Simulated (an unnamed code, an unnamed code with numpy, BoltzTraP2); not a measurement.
# Strain and the band edges of TiO2 (invented, CdI2 type), part 2 of 2

Aim: how do the band edges of TiO2 (invented, CdI2 type) move and split under small strains? The cell was relaxed beforehand at this level; its volume lies 2.1 % under that of the starting entry.

unnamed code; DFT PBE+D4, scalar-relativistic, plane waves, PAW.

So far. Step 5 (Strained cell: uniform, -0.5 %): The pressure is 1.64 GPa.

### Step 9. Strained cell: along z, -0.5 % (continued)

From the run's Fermi level; bands 1 to 12 are filled. Levels at the listed points:

```
     k1       k2   k3  band 10 (eV)  band 11 (eV)  band 12 (eV)  band 13 (eV)  band 14 (eV)  band 15 (eV)
      0        0  0.5        -2.763        -1.684        -1.684         1.267         1.267         3.036
 0.3333   0.3333    0        -3.047        -3.047        -2.393         1.409         2.583         2.583
    0.5      0.5    0        -3.327        -2.742        -2.476         1.509         2.336         2.408
      0      0.5    0        -3.327        -2.742        -2.476         1.509         2.336         2.408
    0.5        0    0        -3.327        -2.742        -2.476         1.509         2.336         2.408
-0.2195   0.1098    0        -2.993        -2.391        -1.267         1.787         1.788         2.803
-0.1098  -0.1098    0        -2.993        -2.391        -1.267         1.787         1.788         2.803
-0.1098   0.2195    0        -2.993        -2.391        -1.267         1.787         1.788         2.803
```

### Step 10. Deformation potentials

Levels of different cells share no zero. Differences between bands need none; single edges are taken against the potential at the nuclei and a deep semicore band.

This step: DFT PBE+D4, scalar-relativistic, plane waves, PAW (unnamed code with numpy post-processing).

This step gave:

- conduction volume potential: 0.573 eV, from the deepest semicore band
- valence volume potential: 2.389 eV, from the deepest semicore band
- longitudinal constants: 361.6, 361.6, 33.1 GPa, along x, y and z of the run's Cartesian frame, ions relaxed
- modulus for uniform scaling (Voigt): 106.2 GPa
- bulk modulus: 30.3 GPa
- volume deformation potential of the gap: -1.816 eV, dE_gap/dlnV
- pressure coefficient of the gap: -28.2 meV/GPa

Central differences at +-0.005; hydro per unit volume strain; mean over a degenerate set; potential at the nuclei: smooth potential under a Gaussian of 0.2 Å, mean over atoms; neither reference gives absolute potentials. Deformation, by row:

```
strain        band     point  kx (Å⁻¹)  ky (Å⁻¹)  kz (Å⁻¹)  dE/d(strain), from the electrostatic potential at the nuclei (eV)  the same from the deepest semicore band (eV)  lowest branch less the mean (eV)  highest branch less the mean (eV)
 hydro  conduction         A         0         0    -0.678                                                             -0.878                                         0.573                                 0                                  0
 hydro  conduction         K    -1.407         0         0                                                             -2.467                                        -1.015                                 -                                  -
 hydro  conduction         M    -1.055     0.609         0                                                              0.484                                         1.935                                 -                                  -
 hydro     valence  Γ-K 0.33    -0.463         0         0                                                              0.938                                         2.389                                 -                                  -
    xx  conduction         A         0         0    -0.678                                                             -1.375                                         0.773                            -2.143                              2.143
    xx  conduction         K    -1.407         0         0                                                             -4.093                                        -1.946                                 -                                  -
    xx  conduction         M    -1.055     0.609         0                                                              1.274                                         3.421                                 -                                  -
    xx  conduction         M         0    -1.219         0                                                              -0.66                                         1.487                                 -                                  -
    xx     valence  Γ-K 0.33    -0.463         0         0                                                              1.976                                         4.124                                 -                                  -
    xx     valence  Γ-K 0.33    -0.232    -0.401         0                                                              2.023                                          4.17                                 -                                  -
    zz  conduction         A         0         0    -0.678                                                              0.113                                         0.172                                 0                                  0
    zz  conduction         K    -1.407         0         0                                                              0.782                                         0.842                                 -                                  -
    zz  conduction         M    -1.055     0.609         0                                                              0.191                                         0.251                                 -                                  -
    zz     valence  Γ-K 0.33    -0.463         0         0                                                             -1.261                                        -1.201                                 -                                  -
```

One per cent more volume, by uniform scaling, moves the gap of 2.54 eV by -18 meV.

### Step 11. Summary of results

```json
{"conduction volume potential": "0.573 eV, from the deepest semicore band", "valence volume potential": "2.389 eV, from the deepest semicore band", "longitudinal constants": "361.6, 361.6, 33.1 GPa, along x, y and z of the run's Cartesian frame, ions relaxed", "modulus for uniform scaling (Voigt)": "106.2 GPa", "bulk modulus": "30.3 GPa", "volume deformation potential of the gap": "-1.816 eV, dE_gap/dlnV", "pressure coefficient of the gap": "-28.2 meV/GPa"}
```

What this shows: The gap changes by -1.82 eV per unit of uniform volume strain, and by -28 meV per GPa of hydrostatic pressure. Uniform shrinking of the cell opens the gap. Pressure strains the axes unevenly, the soft one most, so the pressure coefficient follows from the strain along each axis and is not the volume potential over the bulk modulus. Differences between bands need no reference. Shifts of a single edge depend on the reference, and neither one used here is absolute. The structure was built on a prototype and is not known to exist; its stability against other structures was not tested. Heavy hole masses rest on level differences of a few meV, which the changing plane-wave count disturbs at this cutoff; they can be off by a quarter. Below cubic symmetry pressure strains the axes unequally, so the pressure coefficient is built from the potentials along the axes and differs from −a/B.

The run (unnamed code, relaxation of atoms and states at listed k-points, PBE+D4, TiO2, 3 atoms, k-mesh 9×9×4, cutoff 420 eV) took 2 s on 2 threads of Intel Xeon 6975P-C (Granite Rapids), shared host.

[Launcher and loader lines and one remark on files are left out of these logs.]

[Logs are printed without paths, hosts, clocks, repeated set-up lines and the standing remarks that a program may print on its own settings, such as how far it seeks lower states.]

[Hosts, paths, dates, database ids (printed as entryN), source tags and the programs' standing remarks are cut or masked in the printed files.]
